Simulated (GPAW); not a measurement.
## A Na chain with an Fe atom bridging one bond: relaxation, then transmission at several levels

How well does a Na chain with an Fe atom bridging one bond conduct once its atoms have relaxed, and how much do cheaper levels lose?

Main program and level: GPAW 26.7.0; GPAW LCAO, PAW setups; relaxation of the junction within the symmetry of its start, lead ends held, in the first sound run; inputs show where later runs differ.

Report form: the programs' logs are mostly left out.

**1. Starting point**

The cell holds 15 atoms: 14 Na and 1 Fe. Its edges and angles: a = 9.000 Å, b = 9.000 Å, c = 46.400 Å, α = 90.0°, β = 90.0°, γ = 90.0°. Regions: left lead, 7 atoms (7 Na); channel, 1 atom (1 Fe); right lead, 7 atoms (7 Na). Vacuum lies along a and b. The structure is stacked along c, and the current runs across the ab planes.

**2. Relaxation**

Transmission follows bond lengths closely, so the atoms between the held lead ends are relaxed first, within whatever symmetry the start has.

Contents of run.py:

```python
import json
from ase import Atoms
from ase.constraints import FixAtoms
from ase.optimize import BFGS
from gpaw import GPAW, FermiDirac

device = Atoms(
    ['Na', 'Na', 'Na', 'Na', 'Na', 'Na', 'Na', 'Fe', 'Na', 'Na', 'Na', 'Na', 'Na', 'Na', 'Na'],
    positions=[
        [4.50000, 4.50000, 1.65000],
        [4.50000, 4.50000, 4.95000],
        [4.50000, 4.50000, 8.25000],
        [4.50000, 4.50000, 11.55000],
        [4.50000, 4.50000, 14.85000],
        [4.50000, 4.50000, 18.15000],
        [4.50000, 4.50000, 21.45000],
        [6.55478, 4.50000, 23.20000],
        [4.50000, 4.50000, 24.95000],
        [4.50000, 4.50000, 28.25000],
        [4.50000, 4.50000, 31.55000],
        [4.50000, 4.50000, 34.85000],
        [4.50000, 4.50000, 38.15000],
        [4.50000, 4.50000, 41.45000],
        [4.50000, 4.50000, 44.75000]],
    cell=[[9.0, 0.0, 0.0], [0.0, 9.0, 0.0], [0.0, 0.0, 46.4]],
    pbc=True,
    magmoms=[0.0, 0.0, 0.0, 0.0, 0.0, 0.0, 0.0, 3.0, 0.0, 0.0, 0.0, 0.0, 0.0, 0.0, 0.0])

device.set_constraint(FixAtoms([0, 1, 2, 3, 4, 5, 9, 10, 11, 12, 13, 14]))
device.calc = GPAW(mode='lcao', basis='dzp', xc='PBE', h=0.18,
                   kpts={'size': (1, 1, 2), 'gamma': True},
                   symmetry={'tolerance': 1e-3, 'extra_ids': [1, 1, 1, 1, 1, 1, 0, 0, 0, 1, 1, 1, 1, 1, 1]},
                   occupations=FermiDirac(0.1), maxiter=250,
                   mixer=dict(beta=0.05, nmaxold=8, weight=100.0),
                   convergence=dict(density=0.0001), txt='relax.txt')
path = []
opt = BFGS(device, maxstep=0.15)
opt.attach(lambda: path.append((device.get_potential_energy(), device.positions.tolist(), device.get_forces().tolist())))
relaxed = bool(opt.run(fmax=0.05, steps=50))
json.dump(dict(relaxed=relaxed, path=path, positions=device.positions.tolist(), moments=device.get_magnetic_moments().tolist(),
               forces=device.get_forces(apply_constraint=False).tolist()), open('result.json', 'w'))
```

Command:

```sh
$ OMP_NUM_THREADS=1 OPENBLAS_NUM_THREADS=1 python run.py
```

Wall time 21 min (1 thread of Arm Neoverse V1, shared host); peak memory 2.7 GiB.

Step by step:

| step | energy less that of the first step (eV) | largest force (eV/Å) |
| --- | --- | --- |
| 1 | 0.0000 | 0.6449 |
| 2 | -0.0138 | 0.5974 |
| 3 | -0.1106 | 0.1297 |
| 4 | -0.1163 | 0.0291 |

The atoms that moved most (Å):

| atom | dx | dy | dz | length |
| --- | --- | --- | --- | --- |
| Fe8 | 0.159 | 0.000 | 0.000 | 0.159 |
| Na9 | -0.079 | 0.000 | 0.113 | 0.138 |
| Na7 | -0.079 | 0.000 | -0.113 | 0.138 |

This step gave:

* sum of the site moments: 3.166 μB

Site moment by atom:

| atom | site moment (μB) |
| --- | --- |
| Na1 | 0.00 |
| Na2 | 0.00 |
| Na3 | 0.00 |
| Na4 | 0.00 |
| Na5 | 0.00 |
| Na6 | 0.00 |
| Na7 | 0.00 |
| Fe8 | 3.15 |
| Na9 | 0.00 |
| Na10 | 0.00 |
| Na11 | 0.00 |
| Na12 | 0.00 |
| Na13 | 0.00 |
| Na14 | 0.00 |
| Na15 | 0.00 |

The relaxation lowered the energy of the cell by 0.116 eV (energies extrapolated to zero smearing; the optimiser's log prints free energies). The largest force left on a free atom is 0.029 eV/Å.

**3. GPAW, dzp**

Localised orbitals split the wire into layers that couple to their neighbours alone, which is what the Green's function method needs; double zeta with polarisation is the usual level for numbers.

This step: GPAW LCAO, PAW setups; Landauer transmission from Green's functions with principal layers (ASE), zero bias (GPAW 26.7.0).

Contents of run.py:

```python
import json
import numpy as np
from ase import Atoms
from ase.transport.calculators import TransportCalculator
from gpaw import GPAW, FermiDirac
from gpaw.lcao.tools import get_lcao_hamiltonian
from scipy.linalg import eigh

# The junction with lead layers at both ends, along the third cell vector
device = Atoms(
    ['Na', 'Na', 'Na', 'Na', 'Na', 'Na', 'Na', 'Fe', 'Na', 'Na', 'Na', 'Na', 'Na', 'Na', 'Na'],
    positions=[
        [4.50000, 4.50000, 1.65000],
        [4.50000, 4.50000, 4.95000],
        [4.50000, 4.50000, 8.25000],
        [4.50000, 4.50000, 11.55000],
        [4.50000, 4.50000, 14.85000],
        [4.50000, 4.50000, 18.15000],
        [4.42120, 4.50000, 21.33727],
        [6.71424, 4.50000, 23.20000],
        [4.42120, 4.50000, 25.06273],
        [4.50000, 4.50000, 28.25000],
        [4.50000, 4.50000, 31.55000],
        [4.50000, 4.50000, 34.85000],
        [4.50000, 4.50000, 38.15000],
        [4.50000, 4.50000, 41.45000],
        [4.50000, 4.50000, 44.75000]],
    cell=[[9.0, 0.0, 0.0], [0.0, 9.0, 0.0], [0.0, 0.0, 46.4]],
    pbc=True,
    magmoms=[0.0, 0.0, 0.0, 0.0, 0.0, 0.0, 0.0, 3.0, 0.0, 0.0, 0.0, 0.0, 0.0, 0.0, 0.0])

# One principal layer of the lead: the first 4 atoms of the device
lead = Atoms(
    ['Na', 'Na', 'Na', 'Na'],
    positions=[
        [4.50000, 4.50000, 1.65000],
        [4.50000, 4.50000, 4.95000],
        [4.50000, 4.50000, 8.25000],
        [4.50000, 4.50000, 11.55000]],
    cell=[[9.0, 0.0, 0.0], [0.0, 9.0, 0.0], [0.0, 0.0, 13.2]],
    pbc=True,
    magmoms=[0.0, 0.0, 0.0, 0.0])

settings = dict(mode='lcao', basis='dzp', xc='PBE', h=0.18,
                occupations=FermiDirac(0.1), maxiter=250,
                mixer=dict(beta=0.05, nmaxold=8, weight=100.0),
                convergence=dict(density=0.0001))
energies = np.arange(-2, 2 + 1e-9, 0.025)
eta = 0.0001
n1, n2 = 1, 1
# k and -k transmit alike, so half of the mesh across the current serves
mesh = [(i, j) for i in range(n1) for j in range(n2) if (i, j) <= (-i % n1, -j % n2)]
weights = np.array([1 if (i, j) == (-i % n1, -j % n2) else 2 for i, j in mesh]) / (n1 * n2)

# [... helper functions left out ...]
fermi_lead = ground_state(lead, (1, 1, 9), 'lead.txt')
fermi_device = ground_state(device, (1, 1, 2), 'device.txt')
# [... loop over the mesh left out, but for ...]
        # Shift the lead onto the potential of the device's first layer
        shift = ((H[:, 0, 0] - H0[:, 0, 0]) / S0[0, 0]).real.mean()
# [...]
kT = 8.617333e-5 * 300
bias = [0.1, 0.2, 0.5, 1.0, 1.5, 2.0]
# [... integrals and printing left out ...]
```

It took 11 min on 1 thread; peak memory 3 GiB.

Numbers from this step:

```yaml
conductance: 0.02555 G₀
largest_coupling_past_the_next_principal_layer: 4.16e-12 eV
largest_misfit_of_the_first_principal_layer: 0.08118 eV
shift_that_aligns_the_lead: -0.003156 eV
basis_functions_of_the_junction: 253
basis_functions_of_a_principal_layer: 68
transmission_at_the_fermi_level_spin_up: 3.35e-4
transmission_at_the_fermi_level_spin_down: 0.04090
```

Each spin. Transmission, zone mean against energy, zero at the Fermi level:

| energy (eV) | T, spin up | T, spin down |
| --- | --- | --- |
| -2.000 | 3.0e-9 | 3.6e-10 |
| -1.900 | 3.0e-9 | 3.1e-10 |
| -1.800 | 3.1e-9 | 2.9e-10 |
| -1.700 | 3.2e-9 | 2.8e-10 |
| -1.600 | 3.3e-9 | 2.7e-10 |
| -1.500 | 3.4e-9 | 2.6e-10 |
| -1.400 | 3.5e-9 | 2.6e-10 |
| -1.300 | 3.7e-9 | 2.4e-10 |
| -1.200 | 3.8e-9 | 2.3e-10 |
| -1.100 | 4.0e-9 | 1.9e-10 |
| -1.000 | 4.2e-9 | 8.6e-11 |
| -0.900 | 8.0e-9 | 6.5e-9 |
| -0.825 | 0.860 | 0.779 |
| -0.800 | 0.410 | 0.752 |
| -0.700 | 0.393 | 0.572 |
| -0.600 | 0.357 | 0.700 |
| -0.500 | 0.226 | 0.933 |
| -0.400 | 0.258 | 0.989 |
| -0.375 | 0.270 | 0.993 |
| -0.300 | 0.194 | 0.358 |
| -0.200 | 0.0283 | 0.00870 |
| -0.100 | 0.00170 | 0.0185 |
| 0.000 | 3.4e-4 | 0.0409 |
| 0.100 | 0.00636 | 0.147 |
| 0.200 | 0.0377 | 0.360 |
| 0.300 | 0.173 | 0.284 |
| 0.400 | 0.420 | 0.0321 |
| 0.500 | 0.544 | 0.480 |
| 0.600 | 0.604 | 0.502 |
| 0.700 | 0.715 | 0.187 |
| 0.800 | 0.867 | 0.0433 |
| 0.900 | 0.963 | 0.00327 |
| 1.000 | 0.988 | 0.0840 |
| 1.100 | 0.985 | 0.213 |
| 1.200 | 0.970 | 0.371 |
| 1.300 | 0.963 | 0.556 |
| 1.400 | 0.978 | 0.725 |
| 1.500 | 0.996 | 0.830 |
| 1.550 | 0.997 | 0.856 |
| 1.600 | 0.997 | 0.869 |
| 1.700 | 0.194 | 0.865 |
| 1.800 | 2.27 | 2.10 |
| 1.900 | 1.94 | 2.58 |
| 2.000 | 1.91 | 2.49 |

Not self-consistent under bias; the bias window is split evenly. Table of current through one cell, from the zero-bias transmission by bias:

| bias (V) | current through one cell, from the zero-bias transmission (μA) |
| --- | --- |
| 0.100 | 0.213 |
| 0.200 | 0.523 |
| 0.500 | 2.85 |
| 1.000 | 17.3 |
| 1.500 | 37.6 |
| 2.000 | 51.1 |

Transmission of the three most open eigenchannels against energy, zero at the Fermi level:

| energy (eV) | channel 1 up | channel 2 up | channel 3 up | channel 1 down | channel 2 down | channel 3 down |
| --- | --- | --- | --- | --- | --- | --- |
| -1.000 | 4.1e-9 | 2.9e-11 | 0 | 7.1e-11 | 1.4e-11 | 0 |
| -0.800 | 0.410 | 4.9e-9 | 4.1e-9 | 0.752 | 8.4e-9 | 1.7e-11 |
| -0.600 | 0.357 | 3.8e-9 | 4.8e-11 | 0.700 | 8.4e-11 | 1.6e-11 |
| -0.400 | 0.258 | 3.9e-9 | 7.9e-11 | 0.989 | 1.4e-10 | 1.5e-11 |
| -0.200 | 0.0283 | 4.4e-9 | 7.9e-11 | 0.00870 | 1.4e-10 | 1.9e-11 |
| 0.000 | 3.4e-4 | 6.6e-9 | 7.5e-11 | 0.0409 | 1.5e-10 | 1.2e-11 |
| 0.200 | 0.0377 | 6.0e-9 | 6.6e-11 | 0.360 | 1.3e-10 | 1.0e-11 |
| 0.400 | 0.420 | 6.5e-9 | 5.7e-11 | 0.0321 | 1.0e-10 | 2.2e-12 |
| 0.600 | 0.604 | 6.9e-9 | 4.8e-11 | 0.502 | 1.1e-10 | 1.2e-11 |
| 0.800 | 0.867 | 7.5e-9 | 3.9e-11 | 0.0433 | 9.1e-11 | 7.5e-12 |
| 1.000 | 0.988 | 8.2e-9 | 2.9e-11 | 0.0840 | 8.0e-11 | 1.3e-11 |
| 1.200 | 0.970 | 9.1e-9 | 2.0e-11 | 0.371 | 6.2e-11 | 9.5e-12 |
| 1.400 | 0.978 | 1.0e-8 | 1.1e-11 | 0.725 | 4.6e-11 | 7.6e-12 |
| 1.600 | 0.997 | 1.1e-8 | 3.8e-12 | 0.869 | 3.2e-11 | 5.5e-12 |
| 1.800 | 0.980 | 0.780 | 0.513 | 0.891 | 0.688 | 0.520 |
| 2.000 | 0.985 | 0.914 | 0.00551 | 0.994 | 0.934 | 0.565 |

Site moment by atom:

| atom | site moment (μB) |
| --- | --- |
| Na1 | 0.00 |
| Na2 | 0.00 |
| Na3 | 0.00 |
| Na4 | 0.00 |
| Na5 | 0.00 |
| Na6 | 0.00 |
| Na7 | 0.01 |
| Fe8 | 3.16 |
| Na9 | 0.01 |
| Na10 | 0.00 |
| Na11 | 0.00 |
| Na12 | 0.00 |
| Na13 | 0.00 |
| Na14 | 0.00 |
| Na15 | 0.00 |

One computed point stands apart from its neighbours (T = 0.0409 at -0.125 eV, between 0.00935 and 0.0101), which enters the thermal average. Couplings past the next layer reach 4.2e-12 eV, small enough to drop; the matrix elements of the cell's first layer differ from the bulk lead's by up to 0.081 eV. That layer keeps its own values in the calculation, and only beyond it is the lead taken as perfect. The Fermi levels of lead and junction count from different zeros of potential, one for each periodic cell; with both set to zero, the small remaining shift is what aligns them. By hand: G = 0.02555 × 77.48 μS = 1.98 μS, a resistance of 505 kΩ; at 0.1 V a linear junction would pass 0.198 μA, and the integral over the bias window gives 0.213 μA.

**4. GPAW, szp: basis = "szp(dzp)"**

The second zeta is dropped, the polarisation orbitals stay.

Changes to run.py since step 3:

```diff
@@ -43,3 +43,3 @@
 
-settings = dict(mode='lcao', basis='dzp', xc='PBE', h=0.18,
+settings = dict(mode='lcao', basis='szp(dzp)', xc='PBE', h=0.18,
                 occupations=FermiDirac(0.1), maxiter=250,
```

The job ended after 6.7 min (1 thread; peak memory 2.9 GiB).

Numbers from this step:

* conductance: 0.07647 G₀
* largest coupling past the next principal layer: 4.06e-12 eV
* largest misfit of the first principal layer: 0.04194 eV
* shift that aligns the lead: -0.001918 eV
* basis functions of the junction: 149
* basis functions of a principal layer: 40
* transmission at the Fermi level, spin up: 0.03506
* lead channels, spin up: 1
* transmission at the Fermi level, spin down: 0.04263
* lead channels, spin down: 1

Each spin. Transmission, zone mean against energy, zero at the Fermi level:

| energy (eV) | T, spin up | T, spin down |
| --- | --- | --- |
| -2.000 | 2.1e-9 | 1.0e-9 |
| -1.900 | 2.1e-9 | 1.0e-9 |
| -1.800 | 2.1e-9 | 9.9e-10 |
| -1.700 | 2.1e-9 | 9.8e-10 |
| -1.600 | 2.1e-9 | 9.7e-10 |
| -1.500 | 2.1e-9 | 9.6e-10 |
| -1.400 | 2.1e-9 | 9.5e-10 |
| -1.300 | 2.1e-9 | 9.4e-10 |
| -1.200 | 2.1e-9 | 9.4e-10 |
| -1.100 | 2.2e-9 | 9.4e-10 |
| -1.000 | 2.3e-9 | 9.7e-10 |
| -0.900 | 2.4e-9 | 1.0e-9 |
| -0.825 | 0.350 | 0.588 |
| -0.800 | 0.284 | 0.628 |
| -0.700 | 0.225 | 0.739 |
| -0.600 | 0.194 | 0.814 |
| -0.500 | 0.121 | 0.949 |
| -0.400 | 0.0708 | 0.996 |
| -0.300 | 0.0160 | 0.760 |
| -0.200 | 3.5e-4 | 0.203 |
| -0.100 | 0.0119 | 0.127 |
| 0.000 | 0.0351 | 0.0426 |
| 0.100 | 0.0870 | 0.0497 |
| 0.200 | 0.204 | 0.0641 |
| 0.300 | 0.391 | 0.0170 |
| 0.400 | 0.556 | 0.0135 |
| 0.500 | 0.649 | 0.279 |
| 0.600 | 0.714 | 0.977 |
| 0.625 | 0.730 | 0.987 |
| 0.700 | 0.783 | 0.653 |
| 0.800 | 0.857 | 0.226 |
| 0.900 | 0.914 | 0.0229 |
| 1.000 | 0.946 | 0.0153 |
| 1.100 | 0.959 | 0.113 |
| 1.200 | 0.964 | 0.254 |
| 1.300 | 0.968 | 0.414 |
| 1.400 | 0.975 | 0.562 |
| 1.500 | 0.982 | 0.672 |
| 1.525 | 0.983 | 0.692 |
| 1.600 | 0.972 | 0.737 |
| 1.700 | 0.00171 | 0.743 |
| 1.800 | 2.47 | 2.49 |
| 1.900 | 2.75 | 2.79 |
| 2.000 | 2.77 | 2.81 |

Crossings of the lead's bands, unfolded to its shortest repeat. Open channels, zone mean against energy, zero at the Fermi level:

| energy (eV) | channels, spin up | channels, spin down |
| --- | --- | --- |
| -1.000 | 0 | 0 |
| -0.800 | 1 | 1 |
| -0.600 | 1 | 1 |
| -0.400 | 1 | 1 |
| -0.200 | 1 | 1 |
| 0.000 | 1 | 1 |
| 0.200 | 1 | 1 |
| 0.400 | 1 | 1 |
| 0.600 | 1 | 1 |
| 0.800 | 1 | 1 |
| 1.000 | 1 | 1 |
| 1.200 | 1 | 1 |
| 1.400 | 1 | 1 |
| 1.600 | 1 | 1 |
| 1.800 | 3 | 3 |
| 2.000 | 3 | 3 |

Not self-consistent under bias; the bias window is split evenly. Table of current through one cell, from the zero-bias transmission by bias:

| bias (V) | current through one cell, from the zero-bias transmission (μA) |
| --- | --- |
| 0.100 | 0.642 |
| 0.200 | 1.37 |
| 0.500 | 4.19 |
| 1.000 | 18.6 |
| 1.500 | 41.8 |
| 2.000 | 54.6 |

Transmission of the three most open eigenchannels against energy, zero at the Fermi level:

| energy (eV) | channel 1 up | channel 2 up | channel 3 up | channel 1 down | channel 2 down | channel 3 down |
| --- | --- | --- | --- | --- | --- | --- |
| -1.0000 | 2.3e-9 | 0 | 0 | 9.7e-10 | 0 | 0 |
| -0.7500 | 0.217 | 1.3e-9 | 0 | 0.739 | 5.8e-10 | 0 |
| -0.5000 | 0.121 | 1.6e-9 | 0 | 0.949 | 6.9e-10 | 0 |
| -0.2500 | 0.00217 | 1.4e-9 | 0 | 0.427 | 6.4e-10 | 0 |
| 0.0000 | 0.0351 | 1.6e-9 | 0 | 0.0426 | 6.3e-10 | 0 |
| 0.2500 | 0.293 | 1.5e-9 | 0 | 0.0447 | 6.2e-10 | 0 |
| 0.5000 | 0.649 | 1.4e-9 | 0 | 0.279 | 5.6e-10 | 0 |
| 0.7500 | 0.821 | 1.3e-9 | 0 | 0.413 | 4.8e-10 | 0 |
| 1.0000 | 0.946 | 1.2e-9 | 0 | 0.0153 | 5.3e-10 | 0 |
| 1.2500 | 0.966 | 1.0e-9 | 0 | 0.334 | 4.0e-10 | 0 |
| 1.5000 | 0.982 | 9.0e-10 | 0 | 0.672 | 3.3e-10 | 0 |
| 1.7500 | 0.734 | 5.4e-8 | 1.1e-8 | 0.521 | 1.9e-7 | 1.2e-8 |
| 2.0000 | 0.996 | 0.970 | 0.808 | 0.995 | 0.915 | 0.899 |

Site moment by atom:

| atom | site moment (μB) |
| --- | --- |
| Na1 | 0.00 |
| Na2 | 0.00 |
| Na3 | 0.00 |
| Na4 | 0.00 |
| Na5 | 0.00 |
| Na6 | 0.00 |
| Na7 | 0.01 |
| Fe8 | 3.41 |
| Na9 | 0.01 |
| Na10 | 0.00 |
| Na11 | 0.00 |
| Na12 | 0.00 |
| Na13 | 0.00 |
| Na14 | 0.00 |
| Na15 | 0.00 |

The conductance, 0.0765 G₀, lies 199 % above that of the dzp run.

**5. GPAW, sz: basis = "sz(dzp)"**

The minimal basis is the cheapest rung: no second zeta and no polarisation.

Changes to run.py since step 4:

```diff
@@ -43,3 +43,3 @@
 
-settings = dict(mode='lcao', basis='szp(dzp)', xc='PBE', h=0.18,
+settings = dict(mode='lcao', basis='sz(dzp)', xc='PBE', h=0.18,
                 occupations=FermiDirac(0.1), maxiter=250,
```

The job ended after 5.7 min (1 thread; peak memory 2.7 GiB).

Numbers from this step:

| Item | Value |
| --- | --- |
| conductance | 0.1560 G₀ |
| largest coupling past the next principal layer | 4.26e-12 eV |
| largest misfit of the first principal layer | 0.03536 eV |
| shift that aligns the lead | -0.001773 eV |
| basis functions of the junction | 104 |
| basis functions of a principal layer | 28 |
| transmission at the Fermi level, spin up | 0.04381 |
| transmission at the Fermi level, spin down | 0.1582 |

The conductance, 0.156 G₀, lies a factor of 6.1 above that of the dzp run. One computed point stands apart from its neighbours (T = 0.495 at -0.05 eV, between 0.190 and 0.228), which enters the thermal average.

**6. RPBE in the dzp basis: xc = "RPBE"**

Back in the dzp basis, the functional changes from PBE to RPBE, to set the spread between functionals beside that between bases.

Changes to run.py since step 5:

```diff
@@ -43,3 +43,3 @@
 
-settings = dict(mode='lcao', basis='sz(dzp)', xc='PBE', h=0.18,
+settings = dict(mode='lcao', basis='dzp', xc='RPBE', h=0.18,
                 occupations=FermiDirac(0.1), maxiter=250,
```

Elapsed: 11 min, on 1 thread; peak memory 3 GiB.

Numbers from this step:

| Quantity | Value |
| --- | --- |
| conductance | 0.01071 G₀ |
| largest coupling past the next principal layer | 2.11e-11 eV |
| largest misfit of the first principal layer | 0.1548 eV |
| shift that aligns the lead | -0.007367 eV |
| basis functions of the junction | 253 |
| basis functions of a principal layer | 68 |
| transmission at the Fermi level, spin up | 2.51e-5 |
| transmission at the Fermi level, spin down | 0.01420 |

The conductance, 0.0107 G₀, lies 58 % below that of the dzp run.

(Part 1 of 2 ends here.)

[Logs are printed without paths, hosts, clocks, repeated set-up lines and the standing remarks that a program may print on its own settings, such as how far it seeks lower states.]

[Hosts, paths, dates, database ids (printed as entryN), source tags and the programs' standing remarks are cut or masked in the printed files.]
